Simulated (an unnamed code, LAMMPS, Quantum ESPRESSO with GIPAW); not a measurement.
# 27Al and 17O NMR of a model of aluminate glass, part 3 of 3

LAMMPS, the unnamed code and Quantum ESPRESSO with GIPAW; PBE.

So far. Step 3 (Field gradients): The largest coupling is 125.9 MHz, on Ba10 (Ba[7]).

## Step 5: Shieldings

Level of this step: DFT, PBE, plane-wave PAW (pslibrary 1.0.0 recipes), scalar-relativistic, GIPAW shieldings (Quantum ESPRESSO with GIPAW).

Linear response to a magnetic field of long wavelength gives the induced current, and from it the shielding tensor of every atom at once.

nmr.in

```
&inputgipaw
  job = 'nmr'
  prefix = 'x'
  tmp_dir = './tmp/'
  restart_mode = 'from_scratch'
  verbosity = 'low'
  q_gipaw = 0.01
  spline_ps = .true.
  conv_threshold = 1.0d-12
  use_nmr_macroscopic_shape = .false.
  pawproj(1) = .true.
  pawproj(2) = .true.
  pawproj(3) = .true.
/
```

On the command line:

```bash
$ mpirun -np 4 gipaw.x -in nmr.in > nmr.out
```

What it wrote:

```text
[banner, memory and clock lines left out]
[a note of our patched build left out]

     Parallelizing q-star over 1 images

     IMPORTANT: XC functional enforced from input :
     Exchange-correlation= PBE
                           (   1   4   3   4   0   0   0)
     Any further DFT definition will be discarded
     Please, verify this is what you really want

     In Ba.pbe-spn-kjpaw_psl.1.0.0-gipaw.UPF the largest augmentation function (projectors 4 and 5, L = 2) is 15.9 times
     as large as its charge; the limit is 4.5
     Functions over the limit replaced by smooth ones with the moment of the charge, as in the saved run: 4

     Check: negative core charge=   -0.000002
[...]
projs nearly linearly dependent: l=0  n1,n2= 1, 2  s=  0.99046270
[...]
alpha_pv=     50.9123 eV

     spline_ps is .false., expect some extrapolation errors

     q-space interpolation up to    60.00 Rydberg

     GIPAW job: nmr
     NMR macroscopic correction: no
[...]
Computing the magnetic susceptibility     isolve=0    ethr=  0.1000E-11
     Starting from scratch
     k-point #    1 of     4      pool #  1
[...]
End of magnetic susceptibility calculation

     f-sum rule (1st term):
          -145.2373         -0.0009         -0.0129
            -0.0018       -145.2509         -0.0027
            -0.0132         -0.0026       -145.2293

     f-sum rule (2nd term):
            -1.5875         -0.0019          0.0111
            -0.0015         -1.5820          0.0020
             0.0114          0.0020         -1.5949

     f-sum rule (should be  -146.8620):
          -146.8248         -0.0028         -0.0017
            -0.0033       -146.8329         -0.0007
            -0.0017         -0.0007       -146.8243

[... susceptibilities left out ...]
     Contributions to the NMR chemical shifts: -------------------------------

     Macroscopic shape contribution in ppm:                    0.00
             0.0000          0.0000          0.0000
             0.0000          0.0000          0.0000
             0.0000          0.0000          0.0000

     Core contribution in ppm:

     Atom  1  Al  pos: (  0.607898  1.026481  0.747057)  core sigma:         766.76
     Atom  2  Al  pos: (  0.327928  0.518317  0.079574)  core sigma:         766.76
     Atom  3  Al  pos: (  0.001448  0.644714  0.309387)  core sigma:         766.76
     Atom  4  Al  pos: (  0.290373  0.983418  0.494872)  core sigma:         766.76
     Atom  5  Al  pos: (  0.994348  0.171698  0.540961)  core sigma:         766.76
     Atom  6  Al  pos: (  0.333545  0.246247  0.800282)  core sigma:         766.76
     Atom  7  Al  pos: (  0.616579  0.847745  0.134136)  core sigma:         766.76
     Atom  8  Al  pos: (  0.379062  0.608640  0.553584)  core sigma:         766.76
     Atom  9  Ba  pos: (  0.826466  0.552445  0.812641)  core sigma:        6129.78
     Atom 10  Ba  pos: (  0.581402  0.208581  0.309744)  core sigma:        6129.78
     Atom 11  Ba  pos: (  0.096796  1.050585  1.102166)  core sigma:        6129.78
     Atom 12  O   pos: (  0.484477  0.416082  0.686213)  core sigma:         271.07
     Atom 13  O   pos: (  0.423975  0.970289  0.262712)  core sigma:         271.07
     Atom 14  O   pos: (  0.515987  0.816244  0.620784)  core sigma:         271.07
     Atom 15  O   pos: (  0.390757 -0.000592  0.730567)  core sigma:         271.07
     Atom 16  O   pos: (  0.778414  0.048306  0.605895)  core sigma:         271.07
[...]
Atom 26  O   pos: (  0.102768  0.641836  0.063219)  core sigma:         271.07

     Bare contribution in ppm:

     Atom  1  Al  pos: (  0.607898  1.026481  0.747057)  bare sigma:         -18.20
[...]
Atom  2  Al  pos: (  0.327928  0.518317  0.079574)  bare sigma:         -18.98
[...]
Atom  3  Al  pos: (  0.001448  0.644714  0.309387)  bare sigma:         -17.88
[...]
Atom  2  Al  pos: (  0.327928  0.518317  0.079574)  Total sigma:         472.21
[...]
Al      2    anisotropy:    -38.57    eta:    0.5939
[...]
Atom  3  Al  pos: (  0.001448  0.644714  0.309387)  Total sigma:         490.67
[...]
Al      3    anisotropy:     41.10    eta:    0.5667
[...]
Atom  4  Al  pos: (  0.290373  0.983418  0.494872)  Total sigma:         502.84
[...]
Al      4    anisotropy:     43.17    eta:    0.8310
[...]
Atom  5  Al  pos: (  0.994348  0.171698  0.540961)  Total sigma:         479.60
[...]
Al      5    anisotropy:     21.56    eta:    0.7488
[...]
Atom  6  Al  pos: (  0.333545  0.246247  0.800282)  Total sigma:         471.14
[...]
Al      6    anisotropy:    -16.59    eta:    0.7729
[...]
Atom  7  Al  pos: (  0.616579  0.847745  0.134136)  Total sigma:         481.32
[...]
Al      7    anisotropy:    -33.15    eta:    0.3518
[...]
Atom  8  Al  pos: (  0.379062  0.608640  0.553584)  Total sigma:         480.68
[...]
Al      8    anisotropy:    -32.28    eta:    0.6951
[...]
Atom  9  Ba  pos: (  0.826466  0.552445  0.812641)  Total sigma:        5130.47
[...]
Ba      9    anisotropy:    294.56    eta:    0.3834
[...]
Atom 10  Ba  pos: (  0.581402  0.208581  0.309744)  Total sigma:        4860.31
[...]
Ba     10    anisotropy:   -415.43    eta:    0.3366
[...]
Atom 11  Ba  pos: (  0.096796  1.050585  1.102166)  Total sigma:        5083.90
[...]
Ba     11    anisotropy:   -193.54    eta:    0.6100
[...]
Atom 12  O   pos: (  0.484477  0.416082  0.686213)  Total sigma:         140.17
[...]
O      12    anisotropy:     67.49    eta:    0.7331
[...]
Atom 13  O   pos: (  0.423975  0.970289  0.262712)  Total sigma:          93.42
[...]
O      13    anisotropy:    -65.18    eta:    0.9452
[...]
Atom 14  O   pos: (  0.515987  0.816244  0.620784)  Total sigma:         163.77
[...]
O      14    anisotropy:     34.09    eta:    0.8182
[...]
Atom 15  O   pos: (  0.390757 -0.000592  0.730567)  Total sigma:         173.70
[...]
O      15    anisotropy:    -41.26    eta:    0.7945
[...]
Atom 16  O   pos: (  0.778414  0.048306  0.605895)  Total sigma:         158.03
[...]
O      16    anisotropy:     59.46    eta:    0.8699
[...]
Atom 17  O   pos: (  0.915403  0.384926  0.404765)  Total sigma:         141.69
[...]
O      17    anisotropy:     83.28    eta:    0.8810
[...]
Atom 18  O   pos: (  0.704992  0.991845  0.984028)  Total sigma:         165.99
[...]
O      18    anisotropy:    -53.32    eta:    0.9964
[...]
Atom 19  O   pos: (  0.160275  0.044210  0.414343)  Total sigma:         116.56
[...]
O      19    anisotropy:    107.06    eta:    0.2820
[...]
Atom 20  O   pos: (  0.149620  0.753089  0.521745)  Total sigma:         172.87
[...]
O      20    anisotropy:     21.70    eta:    0.8586
[...]
Atom 21  O   pos: (  0.352476  0.264025  1.054266)  Total sigma:         137.32
[...]
O      21    anisotropy:    -77.93    eta:    0.1843
[...]
Atom 22  O   pos: (  0.354614  0.493390  0.331529)  Total sigma:         105.58
[...]
O      22    anisotropy:     93.32    eta:    0.9308
[...]
Atom 23  O   pos: (  0.540933  0.637473  0.007571)  Total sigma:         129.54
[...]
O      23    anisotropy:     82.22    eta:    0.6854
[...]
Atom 24  O   pos: (  0.089312  0.297873  0.750910)  Total sigma:         139.44
[...]
O      24    anisotropy:     70.75    eta:    0.5864
[...]
Atom 25  O   pos: (  0.828013  0.799462  0.269795)  Total sigma:         152.80
[...]
O      25    anisotropy:     42.58    eta:    0.2184
[...]
Atom 26  O   pos: (  0.102768  0.641836  0.063219)  Total sigma:         133.62
[...]
O      26    anisotropy:    -66.02    eta:    0.4497
[...]
```

This build of gipaw.x prints that it isn't audited and that its numbers are no references by themselves.

The f-sum rule, a check on cutoff and mesh, is missed by at most 0.038 electrons on its diagonal, or 0.001 an atom.

## Step 6: Sites, surroundings and shifts

A spectrum shows classes of sites and no single atoms, so each atom is labelled by its neighbours.

To turn shieldings into shifts, lines fitted to measured solids are used. 27Al: δ = (560.1 − σ) / 0.902, zero at aqueous Al3+, fitted to 7 measured sites in Al2O3, Al2PO4(OH)3, Al2SiO5, AlOOH, AlPO4 and Na2Al2B2O7, with a scatter of 4.0 ppm (standard error over the points kept). Those crystals were relaxed in atoms and cell by the unnamed code on the PAW set used for this model (soft_1). The σ that goes into the line is σ_iso plus the shape term of a spherical sample, 8.3 ppm here. Of the shifts, some of 27Al (fitted from 12.6 to 70.3 ppm) lie beyond the fitted range, where the error can exceed the scatter.

The shieldings hold no macroscopic shape term. Neighbours count within bond cut-offs, each next neighbour once, also across a shared edge; Qn counts bridges to any network cation, and angles are those at anions between two network cations; modifiers count anions within a fixed reach (Li 2.6, Na and Ca 3.0, Sr 3.2, Ba 3.4, K 3.45 Å to O), and bonds to H stay out of an anion's mean; (×n) marks like atoms. Qn is a tetrahedron with n bridging anions; a number in brackets is a coordination number. C_Q is for 27Al, 17O and 137Ba.

| atom | surroundings | further | mean bond (Å) | bridge angle (°) | σ_iso (ppm) | span (ppm) | δ_iso (ppm) | C_Q (MHz) | η_Q |
| --- | --- | --- | --- | --- | --- | --- | --- | --- | --- |
| Al1 | Al[4] | next 5 Al (an anion bridges three) (a shared edge) | 1.790 | 143 | 487.0 | 72.2 | 71.8 | 10.01 | 0.28 |
| Al2 | Al[4] | next 4 Al | 1.764 | 121 | 472.2 | 46.2 | 88.1 | -5.77 | 0.60 |
| Al3 | Al[4] | next 5 Al (an anion bridges three) | 1.829 | 130 | 490.7 | 48.9 | 67.7 | -8.52 | 0.84 |
| Al4 | Al[5] | next 6 Al (an anion bridges three) (a shared edge) | 1.910 | 139 | 502.8 | 55.1 | 54.2 | -5.02 | 0.59 |
| Al5 | Al[4] | next 4 Al | 1.778 | 136 | 479.6 | 26.9 | 79.9 | 4.09 | 0.82 |
| Al6 | Al[4] | next 5 Al (an anion bridges three) | 1.763 | 116 | 471.1 | 20.9 | 89.3 | 3.25 | 0.84 |
| Al7 | Al[4] | next 4 Al | 1.789 | 134 | 481.3 | 37.0 | 78.0 | 6.04 | 0.21 |
| Al8 | Al[4] | next 5 Al (an anion bridges three) (a shared edge) | 1.783 | 133 | 480.7 | 39.8 | 78.7 | 17.26 | 0.16 |
| Ba9 | Ba[8] | - | 2.951 | - | 5130 | 332 | - | -109.3 | 0.94 |
| Ba10 | Ba[7] | - | 2.782 | - | 4860 | 462 | - | 125.9 | 0.42 |
| Ba11 | Ba[7] | - | 2.853 | - | 5084 | 233 | - | -64.4 | 0.98 |
| O12 | bridging Al-O-Al | near 2 Ba | 1.754 | 119 | 140.2 | 84.0 | - | 2.30 | 0.52 |
| O13 | bridging Al-O-Al | near 2 Ba | 1.821 | 144 | 93.4 | 85.7 | - | -3.19 | 0.32 |
| O14 | O on 3 (AlAlAl) | near 1 Ba | 1.894 | - | 163.8 | 43.4 | - | 3.37 | 0.81 |
| O15 | O on 3 (AlAlAl) | near 1 Ba | 1.856 | - | 173.7 | 52.2 | - | 1.84 | 0.90 |
| O16 | bridging Al-O-Al | near 1 Ba | 1.755 | 154 | 158.0 | 76.7 | - | -3.16 | 0.17 |
| O17 | bridging Al-O-Al | near 2 Ba | 1.806 | 142 | 141.7 | 107.7 | - | -3.19 | 0.32 |
| O18 | bridging Al-O-Al | near 2 Ba | 1.806 | 132 | 166.0 | 71.0 | - | -2.46 | 0.43 |
| O19 | bridging Al-O-Al | near 2 Ba | 1.787 | 133 | 116.6 | 117.1 | - | -2.64 | 0.28 |
| O20 | O on 3 (AlAlAl) | near 1 Ba | 1.889 | - | 172.9 | 27.9 | - | 2.23 | 0.56 |
| O21 | bridging Al-O-Al | near 2 Ba | 1.772 | 112 | 137.3 | 82.7 | - | 1.75 | 0.89 |
| O22 | bridging Al-O-Al | near 1 Ba | 1.738 | 147 | 105.6 | 122.3 | - | -2.03 | 0.41 |
| O23 | bridging Al-O-Al | near 1 Ba | 1.756 | 119 | 129.5 | 101.0 | - | 1.88 | 0.69 |
| O24 | bridging Al-O-Al | near 1 Ba | 1.754 | 116 | 139.4 | 84.6 | - | 1.00 | 0.82 |
| O25 | bridging Al-O-Al | near 1 Ba | 1.762 | 142 | 152.8 | 45.7 | - | -3.14 | 0.71 |
| O26 | bridging Al-O-Al | near 2 Ba | 1.798 | 106 | 133.6 | 75.9 | - | -1.66 | 0.41 |

Gathered by surroundings (P_Q = |C_Q| (1 + η²/3)^½):

| nucleus | surroundings | atoms | scale | mean (ppm) | range (ppm) | mean P_Q (MHz) |
| --- | --- | --- | --- | --- | --- | --- |
| 27Al | Al[4] | 7 | δ_iso | 79.1 | 67.7 to 89.3 | 8.18 |
| 27Al | Al[5] | 1 | δ_iso | 54.2 | - | 5.30 |
| 17O | bridging Al-O-Al | 12 | σ_iso | 134.5 | 93.4 to 166.0 | 2.46 |
| 17O | O on 3 (AlAlAl) | 3 | σ_iso | 170.1 | 163.8 to 173.7 | 2.72 |
| 137Ba | Ba[7] | 2 | σ_iso | 4972 | 4860 to 5084 | 101.75 |
| 137Ba | Ba[8] | 1 | σ_iso | 5130 | - | 124.34 |

## Step 7: Outcome

| Property | Result |
| --- | --- |
| non-bridging anions per network cation | 0.00 |
| 27Al, Al with 4 neighbours | 7 atoms, mean δ_iso 79.1 ppm, mean P_Q 8.18 MHz |
| 27Al, Al with 5 neighbours | 1 atom, mean δ_iso 54.2 ppm, mean P_Q 5.30 MHz |
| 17O, bridging Al-O-Al | 12 atoms, mean σ_iso 134.5 ppm, mean P_Q 2.46 MHz |
| 17O, O on 3 (AlAlAl) | 3 atoms, mean σ_iso 170.1 ppm, mean P_Q 2.72 MHz |
| 137Ba, Ba with 7 neighbours | 2 atoms, mean σ_iso 4972 ppm, mean P_Q 101.75 MHz |
| 137Ba, Ba with 8 neighbours | 1 atom, mean σ_iso 5130 ppm, mean P_Q 124.34 MHz |

In words: The 26 atoms fall into 6 classes of surroundings; 27Al covers δ_iso 54.2 to 89.3 ppm over Al[4] and Al[5]. Higher coordination shields Al: the mean shift drops by 25 ppm for each further neighbour, judged on single atoms in some classes. Over the 7 sites of class Al[4], δ_iso falls with the mean bond length, by 3.3 ppm for each 0.01 Å (correlation -0.92; few points, so a rough guide). The cell grew by 9.3 % in volume. Not shown: 1 further run without a result: gipaw.x (files without GIPAW data) reached its time limit. The shares of structural units belong to this one small cell, cooled at 20 K/ps, and are not those of a real glass; strain and the lack of motion tend to raise C_Q of tetrahedral and modifier sites. In tests on four oxide crystals this set-up gave field gradients 4 to 9 % above those of a second PAW code at oxygen, and 6 % below at Al in corundum. Spin-orbit coupling is missing, which matters for the heavy atoms and their light neighbours. Semilocal functionals place the empty d states of Ba too low, which deshields neighbouring O and F too much. The k mesh (2×2×2, shifted) is coarse and was not converged for this cell.

[Banner, clock, file and message-heading lines were taken out of the pw.x and gipaw.x logs.]

[Logs are printed without paths, hosts, clocks, repeated set-up lines and the standing remarks that a program may print on its own settings, such as how far it seeks lower states.]

[Hosts, paths, dates, database ids (printed as entryN), source tags and the programs' standing remarks are cut or masked in the printed files.]

[Where a shifted k mesh is named, it is that of the shielding runs; field gradients and relaxations by the unnamed code can have run on the unshifted mesh.]

[This study's Quantum ESPRESSO runs used a patched development version (8.0dev).]
